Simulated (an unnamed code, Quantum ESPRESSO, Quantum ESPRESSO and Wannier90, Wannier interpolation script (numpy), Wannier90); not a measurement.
## 1T MoFI monolayer: anomalous Hall and Nernst conductivities from Wannier functions

How large a transverse current does the Berry curvature of 1T MoFI monolayer drive, and how does it follow the filling?

Method: PBE with U = 1 eV on Mo, plane waves, spinors with spin–orbit coupling; Wannier interpolation, in Quantum ESPRESSO and Wannier90.

## 1. The starting structure

The cell holds 3 atoms: 1 Mo, 1 F and 1 I. Its edges and angles: a = 3.457 Å, b = 3.457 Å, c = 15.960 Å, α = 90.0°, β = 90.0°, γ = 120.0°. own sheet built from covalent radii, 13 A of vacuum; start for a relaxation. Vacuum lies along c.

 

## 2. Coarse relaxation

The built sheet is only a guess, so atoms and in-plane cell are relaxed first, cheaply: no spin–orbit coupling and a coarse mesh. The height of the cell is held.

Contents of input.yaml:

```yaml
crystal:
  lattice:
    - [3.45744, 0.0, 0.0]
    - [-1.72872, 2.994231, 0.0]
    - [0.0, 0.0, 15.96]
  atoms:
    - { symbol: Mo, position: [0.0, 0.0, 0.52442824], spin: 2.0 }
    - { symbol: F, position: [0.33333333, 0.66666667, 0.58047004] }
    - { symbol: I, position: [0.66666667, 0.33333333, 0.39510172] }
magnetization:
  spin_polarized: true
kpoints:
  mp_grid: { grid: [6, 6, 1] }
scf:
  occupations: { method: fermi_dirac, width: 0.05 }
  max_iter: 100
hamiltonian:
  xc: pbe
  hubbard: { sites: [{ species: Mo, l: d, u_eff: 1.0 }] }
relax:
  adjacent_minimum: "off"
  f_tol: 0.05
  max_steps: 40
  cell: { fix: [c, alpha, beta] }
```

On the command line:

```bash
$ dft run input.yaml --threads 4 --pin off --max-ram 10240MiB --backend cpu --events-out ev --progress --plain --runs-dir out
```

Numbers of over 12 decimals in the logs are rounded to 6 here.

Log:

```text
Mo: projections on atomic orbitals take those of the free atom [Ar 3d10] 4s2 4p6 4d5 5s1, of charge +0.00 (hamiltonian.pseudopotentials.projection_atoms); the dataset's partial waves leave at most 6.0e-6 of an orbital's norm unspanned inside its sphere
[...]
cell:  # Å, volume = 186.2032 Å³
    - [3.670386, 0.0, 0]
    - [-1.835193, 3.178648, 0]
    - [0, 0, 15.96]
  atoms:
    - { symbol: Mo, position: [-9.996249388690312e-19, -1.999249877738063e-18, 0.514293] }
    - { symbol: F, position: [0.333333, 0.666667, 0.578603] }
    - { symbol: I, position: [0.666667, 0.333333, 0.407104] }
[key lines of the parts left out:]
SCF converged after 9 iterations
Magnetization: 2.0033 μB (20.0017 up, 17.9983 down)
Free energy (F): -13274.635302 eV
Fermi energy:    1.570404 eV
P = ⅓ Tr σ = 0.0115 GPa (0.115 kbar)
```

It took 22 s on 4 threads of Arm Neoverse V2, shared host; peak memory 0.41 GiB.

Step by step:

```tsv
step	energy less that of the first step (eV)	largest force component (eV/Å)	pressure (GPa)	volume (Å³)
1	0.0000	2.0766	1.23	165.22
2	-0.2362	0.4524	1.55	169.49
3	-0.2684	0.3218	-0.52	176.17
4	-0.2790	0.0695	-0.04	177.01
5	-0.2801	0.0161	0.06	179.21
6	-0.2798	0.0079	0.00	180.42
7*	-0.2936	0.0085	0.13	180.42
8	-0.2946	0.0060	0.04	184.41
9	-0.2928	0.0123	-0.02	187.82
10	-0.2941	0.0016	0.00	186.20
11*	-0.2974	0.0016	0.01	186.20
```

Relaxation steps marked * repeat the geometry before them on a plane-wave basis chosen anew for their cell, so energy and pressure can jump there.

Forces are held to the 6 operations that the run works with; a distortion that breaks them can't arise in this run.

```tsv
cell as run	before	after	change
a (Å)	3.457	3.670	+6.2 %
b (Å)	3.457	3.670	+6.2 %
```

The atoms that moved most (Å, along periodic axes as changes of fractional coordinates times the final cell, across vacuum about the mean position):

```tsv
atom	dx	dy	dz	length
I3	0.000	0.000	0.192	0.192
Mo1	0.000	0.000	-0.162	0.162
F2	0.000	0.000	-0.030	0.030
```

The relaxed structure:

```
Mo F I
1.0
     3.67039    0.00000    0.00000
    -1.83519    3.17865    0.00000
     0.00000    0.00000   15.96000
Mo F I
1 1 1
Cartesian
  0.0000 0.0000 8.2081
  0.0000 2.1191 9.2345
  1.8352 1.0595 6.4974
```

## 3. Relaxation

A finer mesh and a tighter force limit carry the relaxation on; a new start also renews the basis for the changed cell.

input.yaml, the sections that differ from step 2:

```yaml
crystal:
  lattice:
    - [3.6703864282, 0.0, 0.0]
    - [-1.8351932141, 3.1786478885, 0.0]
    - [0.0, 0.0, 15.96]
  atoms:
    - { symbol: Mo, position: [0.0, 0.0, 0.5142930823], spin: 2.0 }
    - { symbol: F, position: [0.3333333333, 0.6666666667, 0.5786032893] }
    - { symbol: I, position: [0.6666666667, 0.3333333333, 0.4071036284] }
kpoints:
  mp_grid: { grid: [8, 8, 1] }
relax:
  adjacent_minimum: "off"
  f_tol: 0.01
  max_steps: 60
  cell: { fix: [c, alpha, beta] }
# magnetization, scf, hamiltonian: as in step 2
```

Log:

```text
[...]
Crystal: 3 atoms, lattice volume = 186.203 Å³
Basis set: ecut = 420 eV, 3665 PW (Γ), exchange–correlation on 50×50×216 points (8 copies of the dense FFT grid, shifted against one another)
Bands: 24, of which v1, the nominal top of the filled ones, is band 19 counted from 1 (18 counted from 0)
Symmetry: 6 space group operations
[...]
Occupation matrices written to <dir>
--- Relaxed structure (4 steps of the walk, 4 accepted, 1 SCFs on fresh bases) ---
[...]
cell:  # Å, volume = 187.8287 Å³
    - [3.686373, 0.0, 0]
    - [-1.843186, 3.192492, 0]
    - [0, 0, 15.96]
  atoms:
    - { symbol: Mo, position: [0, 0, 0.514181] }
    - { symbol: F, position: [0.333333, 0.666667, 0.577890] }
    - { symbol: I, position: [0.666667, 0.333333, 0.407930] }
[key lines of the parts left out:]
SCF converged after 9 iterations
Magnetization: 2.0004 μB (20.0002 up, 17.9998 down)
Free energy (F): -13274.633228 eV
Fermi energy:    1.484308 eV
P = ⅓ Tr σ = 0.0043 GPa (0.043 kbar)
```

It took 15 s on 4 threads; peak memory 0.48 GiB.

The steps of the relaxation:

```tsv
step	energy less that of the first step (eV)	largest force component (eV/Å)	pressure (GPa)	volume (Å³)
1	0.0000	0.0123	0.03	186.20
2	0.0000	0.0113	0.04	186.96
3	0.0006	0.0223	-0.05	188.30
4	0.0003	0.0010	0.00	187.83
5*	-0.0005	0.0010	0.00	187.83
```

Relaxation steps marked * repeat the geometry before them on a plane-wave basis chosen anew for their cell, so energy and pressure can jump there.

The run keeps the 6 symmetry operations that it works with, so distortions that break them were not tested.

```tsv
cell as run	before	after	change
a (Å)	3.670	3.686	+0.4 %
b (Å)	3.670	3.686	+0.4 %
```

The atoms that moved most (Å, along periodic axes as changes of fractional coordinates times the final cell, across vacuum about the mean position):

```tsv
atom	dx	dy	dz	length
I3	0.000	0.000	0.013	0.013
F2	0.000	0.000	-0.011	0.011
```

Final coordinates:

```xyz
3
Lattice="3.6864 0.0000 0.0000 -1.8432 3.1925 0.0000 0.0000 0.0000 15.9600" Properties=species:S:1:pos:R:3
Mo    0.0000    0.0000    8.2063
F     0.0000    2.1283    9.2231
I     1.8432    1.0642    6.5106
```

The relaxations use PAW potentials, the runs below norm-conserving ones.

## 4. SCF on spinors

Anomalous and spin Hall currents need spin–orbit coupling here, so the states are spinors from the start. The run fixes the density and the energy scale for the windows of the Wannier step. With the coupling on, the direction of the moments lowers the symmetry and decides which components may be finite.

Starting order: parallel moments, majority spin along (0.00, 0.00, 1.00).

Contents of scf.in:

```
&control
  calculation = 'scf', prefix = 'w', outdir = './tmp', pseudo_dir = './pseudo'
/
&system
  ibrav = 0, nat = 3, ntyp = 3
  ecutwfc = 71
  occupations = 'smearing', smearing = 'fd', degauss = 0.003675
  nbnd = 39
  noncolin = .true., lspinorb = .true.
  starting_magnetization(1) = 0.214, angle1(1) = 0.0000, angle2(1) = 0.0000
/
&electrons
  conv_thr = 1e-09, mixing_beta = 0.4, mixing_mode = 'plain', electron_maxstep = 100
/
CELL_PARAMETERS angstrom
 3.68637253 0.00000000 0.00000000
 -1.84318626 3.19249225 -0.00000000
 0.00000000 -0.00000000 15.96000000
ATOMIC_SPECIES
 Mo 1.0 Mo.upf
 F 1.0 F.upf
 I 1.0 I.upf
ATOMIC_POSITIONS crystal
 Mo -0.00000000 -0.00000000 0.51418075
 F 0.33333333 0.66666667 0.57788965
 I 0.66666667 0.33333333 0.40792960
K_POINTS automatic
 7 7 1 0 0 0
HUBBARD ortho-atomic
 U Mo-4d 1.0
```

On the command line:

```bash
$ OMP_NUM_THREADS=1 mpirun -n 4 pw.x -nk 4 -in scf.in > scf.out
```

Log:

```text
[excerpt: banner, timings and solver notes left out]
Program PWSCF v.7.5 starts
     bravais-lattice index     =            0
     lattice parameter (alat)  =       6.9662  a.u.
     unit-cell volume          =    1267.5309 (a.u.)^3
     number of atoms/cell      =            3
     number of atomic types    =            3
     number of electrons       =        28.00
     number of Kohn-Sham states=           39
     kinetic-energy cutoff     =      71.0000  Ry
     charge density cutoff     =     284.0000  Ry
     scf convergence threshold =      1.0E-09
     mixing beta               =       0.4000
     number of iterations used =            8  plain     mixing
     Exchange-correlation= PBE
                           (   1   4   3   4   0   0   0)
     Noncollinear calculation with spin-orbit
     Hubbard projectors: ortho-atomic
     Hubbard parameters of DFT+U (Dudarev formulation) in eV:
     U(Mo-4d) =  1.0000
     Internal variables: lda_plus_u =T, lda_plus_u_kind = 0
     Internal variables: orbital_resolved =F, hub_pot_fix =F, apply_U = F
     celldm(1)=   6.966234  celldm(2)=   0.000000  celldm(3)=   0.000000
     celldm(4)=   0.000000  celldm(5)=   0.000000  celldm(6)=   0.000000
     crystal axes: (cart. coord. in units of alat)
               a(1) = (   1.000000   0.000000   0.000000 )
               a(2) = (  -0.500000   0.866025  -0.000000 )
               a(3) = (   0.000000  -0.000000   4.329459 )
     reciprocal axes: (cart. coord. in units 2 pi/alat)
               b(1) = (  1.000000  0.577350  0.000000 )
               b(2) = ( -0.000000  1.154701  0.000000 )
               b(3) = ( -0.000000  0.000000  0.230976 )
     PseudoPot. # 1 for Mo read from file:
     ./pseudo/Mo.upf
     Pseudo is Norm-conserving + core correction, Zval = 14.0
     Generated using ONCVPSP code by D. R. Hamann
     PseudoPot. # 2 for F  read from file:
     ./pseudo/F.upf
     Pseudo is Norm-conserving + core correction, Zval =  7.0
     Generated using ONCVPSP code by D. R. Hamann
     PseudoPot. # 3 for I  read from file:
     ./pseudo/I.upf
     Pseudo is Norm-conserving + core correction, Zval =  7.0
     Generated using ONCVPSP code by D. R. Hamann
     atomic species   valence    mass     pseudopotential
     Mo               14.00     1.00000     Mo( 1.00)
     F                 7.00     1.00000     F ( 1.00)
[... cut ...]
    -0.9850  -0.2907   0.1164   0.8324   1.6359   1.7430   2.1390   2.2088
     2.5675   2.9192   4.7926   5.1513   5.3542   5.6268   6.4324
          k =-0.1429 0.5774 0.0000 ( 12820 PWs)   bands (ev):
   -60.9343 -59.7347 -36.5117 -36.1506 -34.3475 -33.7415 -33.3965 -33.0397
   -23.3093 -23.2271 -13.4316 -13.4278  -6.3314  -6.1164  -5.5439  -5.4782
    -5.2767  -5.2066  -4.9456  -4.6118  -4.0821  -3.9186  -3.6652  -3.3799
    -1.0146  -0.2653   0.2176   0.7472   1.7221   2.0173   2.1674   2.5310
     2.7161   3.4763   4.2999   4.6996   5.8881   6.1499   6.7856
          k =-0.2857 0.4949 0.0000 ( 12763 PWs)   bands (ev):
   -60.9339 -59.7347 -36.5138 -36.1504 -34.3487 -33.7408 -33.3965 -33.0453
   -23.3083 -23.2217 -13.3881 -13.3833  -5.9290  -5.7876  -5.6340  -5.5079
    -5.3957  -5.3483  -4.9679  -4.5661  -4.4097  -4.2871  -3.8192  -3.6322
    -0.7328  -0.4252   0.2434   1.1963   1.3698   1.7389   2.0218   2.2969
     2.8596   3.6126   4.9360   5.3708   6.1941   6.5391   6.5698
     the Fermi energy is     1.1329 ev
!    total energy              =    -215.58317502 Ry
     estimated scf accuracy    <          9.2E-10 Ry
     smearing contrib. (-TS)   =      -0.00058983 Ry
     internal energy E=F+TS    =    -215.58258519 Ry
     The total energy is F=E-TS. E is the sum of the following terms:
     one-electron contribution =    -758.71688892 Ry
     hartree contribution      =     382.62760492 Ry
     xc contribution           =     -39.65911365 Ry
     ewald contribution        =     200.11280868 Ry
     Hubbard energy            =       0.05300379 Ry
     total magnetization       =     0.00    -0.00     2.01 Bohr mag/cell
     absolute magnetization    =     2.08 Bohr mag/cell
     convergence has been achieved in  21 iterations
     XML data file, charge density, pseudopotentials, collected wavefunctions
     Called by init_run:
     Called by electrons:
     Called by c_bands:
     Called by *egterg:
     Called by h_psi:
     General routines
     Parallel routines
     Hubbard U routines
=------------------------------------------------------------------------------=
   JOB DONE.
=------------------------------------------------------------------------------=
Note: The following floating-point exceptions are signalling: IEEE_UNDERFLOW_FLAG
Note: The following floating-point exceptions are signalling: IEEE_UNDERFLOW_FLAG
Note: The following floating-point exceptions are signalling: IEEE_UNDERFLOW_FLAG
Note: The following floating-point exceptions are signalling: IEEE_UNDERFLOW_FLAG
Note: The following floating-point exceptions are signalling: IEEE_UNDERFLOW_FLAG
Note: The following floating-point exceptions are signalling: IEEE_UNDERFLOW_FLAG
Note: The following floating-point exceptions are signalling: IEEE_UNDERFLOW_FLAG
```

Numbers from this step:

```yaml
fermi_energy: 1.133 eV
magnetization: 0, 0, 2.01 μB
absolute_magnetization: 2.08 μB
```

Spin moment in the sphere by atom:

```tsv
atom	x (μB)	y (μB)	z (μB)	size
Mo1	0.00	0.00	1.39	1.39
F2	0.00	0.00	0.04	0.04
I3	0.00	0.00	-0.01	0.01
```

The run ends ferromagnetic, in the typed pattern.

## 5. States along a path

A path that lies mostly off the mesh serves as the test of the interpolation.

Contents of bands.in:

```
&control
  calculation = 'bands', prefix = 'w', outdir = './tmp', pseudo_dir = './pseudo', verbosity = 'low'
/
&system
  ibrav = 0, nat = 3, ntyp = 3
  ecutwfc = 71
  occupations = 'smearing', smearing = 'fd', degauss = 0.003675
  nbnd = 39
  noncolin = .true., lspinorb = .true.
  starting_magnetization(1) = 0.214, angle1(1) = 0.0000, angle2(1) = 0.0000
/
&electrons
  conv_thr = 1e-09, mixing_beta = 0.4, mixing_mode = 'plain', electron_maxstep = 100, diago_full_acc = .true.
/
CELL_PARAMETERS angstrom
 3.68637253 0.00000000 0.00000000
 -1.84318626 3.19249225 -0.00000000
 0.00000000 -0.00000000 15.96000000
ATOMIC_SPECIES
 Mo 1.0 Mo.upf
 F 1.0 F.upf
 I 1.0 I.upf
ATOMIC_POSITIONS crystal
 Mo -0.00000000 -0.00000000 0.51418075
 F 0.33333333 0.66666667 0.57788965
 I 0.66666667 0.33333333 0.40792960
K_POINTS crystal_b
4
 0.00000000 0.00000000 0.00000000 10
 0.50000000 0.00000000 0.00000000 10
 0.33333333 0.33333333 -0.00000000 10
 0.00000000 0.00000000 0.00000000 10
HUBBARD ortho-atomic
 U Mo-4d 1.0
```

On the command line:

```bash
$ OMP_NUM_THREADS=1 mpirun -n 4 pw.x -nk 4 -in bands.in > bands.out
```

Log:

```text
[excerpt: banner, timings and solver notes left out]
[banner, memory and clock lines left out]
     bravais-lattice index     =            0
     lattice parameter (alat)  =       6.9662  a.u.
     unit-cell volume          =    1267.5309 (a.u.)^3
     number of atoms/cell      =            3
     number of atomic types    =            3
     number of electrons       =        28.00
     number of Kohn-Sham states=           39
     kinetic-energy cutoff     =      71.0000  Ry
     charge density cutoff     =     284.0000  Ry
     Exchange-correlation= PBE
[...]
     Hubbard U routines
Note: The following floating-point exceptions are signalling: IEEE_UNDERFLOW_FLAG
Note: The following floating-point exceptions are signalling: IEEE_UNDERFLOW_FLAG
Note: The following floating-point exceptions are signalling: IEEE_UNDERFLOW_FLAG
Note: The following floating-point exceptions are signalling: IEEE_UNDERFLOW_FLAG
Note: The following floating-point exceptions are signalling: IEEE_UNDERFLOW_FLAG
Note: The following floating-point exceptions are signalling: IEEE_UNDERFLOW_FLAG
Note: The following floating-point exceptions are signalling: IEEE_UNDERFLOW_FLAG
```

## 6. States on the Wannier mesh

This interface needs every point of a uniform mesh, without symmetry, and many empty states for the outer window.

Contents of nscf.in:

```
&control
  calculation = 'nscf', prefix = 'w', outdir = './tmp', pseudo_dir = './pseudo', verbosity = 'low'
/
&system
  ibrav = 0, nat = 3, ntyp = 3
  ecutwfc = 71
  occupations = 'smearing', smearing = 'fd', degauss = 0.003675
  nbnd = 102
  noncolin = .true., lspinorb = .true.
  starting_magnetization(1) = 0.214, angle1(1) = 0.0000, angle2(1) = 0.0000
  nosym = .true., noinv = .true.
/
&electrons
  conv_thr = 1e-09, mixing_beta = 0.4, mixing_mode = 'plain', electron_maxstep = 100, diago_full_acc = .true.
/
CELL_PARAMETERS angstrom
 3.68637253 0.00000000 0.00000000
 -1.84318626 3.19249225 -0.00000000
 0.00000000 -0.00000000 15.96000000
ATOMIC_SPECIES
 Mo 1.0 Mo.upf
 F 1.0 F.upf
 I 1.0 I.upf
ATOMIC_POSITIONS crystal
 Mo -0.00000000 -0.00000000 0.51418075
 F 0.33333333 0.66666667 0.57788965
 I 0.66666667 0.33333333 0.40792960
K_POINTS crystal
16
 0.0000000000 0.0000000000 0.0000000000 0.06250000
 0.0000000000 0.2500000000 0.0000000000 0.06250000
 0.0000000000 0.5000000000 0.0000000000 0.06250000
 ... (the rest of the uniform mesh)
HUBBARD ortho-atomic
 U Mo-4d 1.0
```

On the command line:

```bash
$ OMP_NUM_THREADS=1 mpirun -n 4 pw.x -nk 4 -in nscf.in > nscf.out
```

Log:

```text
[excerpt: banner, timings and solver notes left out]
[banner, memory and clock lines left out]
     bravais-lattice index     =            0
     lattice parameter (alat)  =       6.9662  a.u.
     unit-cell volume          =    1267.5309 (a.u.)^3
     number of atoms/cell      =            3
     number of atomic types    =            3
     number of electrons       =        28.00
     number of Kohn-Sham states=          102
     kinetic-energy cutoff     =      71.0000  Ry
     charge density cutoff     =     284.0000  Ry
[...]
Hubbard U routines
Note: The following floating-point exceptions are signalling: IEEE_UNDERFLOW_FLAG
Note: The following floating-point exceptions are signalling: IEEE_UNDERFLOW_FLAG
Note: The following floating-point exceptions are signalling: IEEE_UNDERFLOW_FLAG
Note: The following floating-point exceptions are signalling: IEEE_UNDERFLOW_FLAG
Note: The following floating-point exceptions are signalling: IEEE_UNDERFLOW_FLAG
Note: The following floating-point exceptions are signalling: IEEE_UNDERFLOW_FLAG
Note: The following floating-point exceptions are signalling: IEEE_UNDERFLOW_FLAG
[key lines of the parts left out:]
the Fermi energy is     1.1527 ev
```

## 7. The interface to Wannier90

Overlaps between neighbouring points give spreads and the position operator; the spin matrices serve the spin current.

Contents of pw2wan.in:

```
&inputpp
  outdir = './tmp', prefix = 'w', seedname = 'w'
  write_mmn = .true., write_amn = .true., write_spn = .true., spn_formatted = .true.
/
```

On the command line:

```bash
$ OMP_NUM_THREADS=1 mpirun -n 4 pw2wannier90.x -in pw2wan.in > pw2wannier90.out
```

Log:

```text
[excerpt: banner, timings and solver notes left out]
[banner, memory and clock lines left out]
     Reading nscf_save data
     ./tmp/w.save/
     IMPORTANT: XC functional enforced from input :
     Exchange-correlation= PBE
                           (   1   4   3   4   0   0   0)
     Any further DFT definition will be discarded
     Please, verify this is what you really want
     Reading collected, re-writing distributed wavefunctions
      Spin CASE ( non-collinear )
  Wannier mode is: standalone
  -----------------
  *** Reading nnkp
  -----------------
[...]
0.000000   -0.000000    2.226121  2  1  1    1.000000
[... cut ...]
  *** Compute  A projections
  Number of local k points =       16
  AMN calculated
  ---------------
  *** Compute  M
  ---------------
  Number of local k points =       16
  MMN calculated
  ------------------
  *** Compute  Spin
  ------------------
  Number of local k points =       16
  SPIN calculated
  *** Orbital terms are not computed
  *** SHC terms are not computed
  ----------------
  *** Write bands
  ----------------
  *** Plot info is not printed
  *** Parity info is not printed
  ------------
  *** Stop pp
  ------------
     Internal routines:
     Internal routines:
```

(Part 1 of 3 ends here.)

[Logs and program files are shortened in this print: banners, set-up blocks, solver, clock and traceback lines can be left out without a mark of their own.]

[Logs are printed without paths, hosts, clocks, repeated set-up lines and the standing remarks that a program may print on its own settings, such as how far it seeks lower states.]

[Hosts, paths, dates, database ids (printed as entryN), source tags and the programs' standing remarks are cut or masked in the printed files.]

[Where a cell is said to come from a database of computed structures, the database is the Materials Project.]

[Lattice constants of own cells that a recipe calls measured were typed without a cited source.]
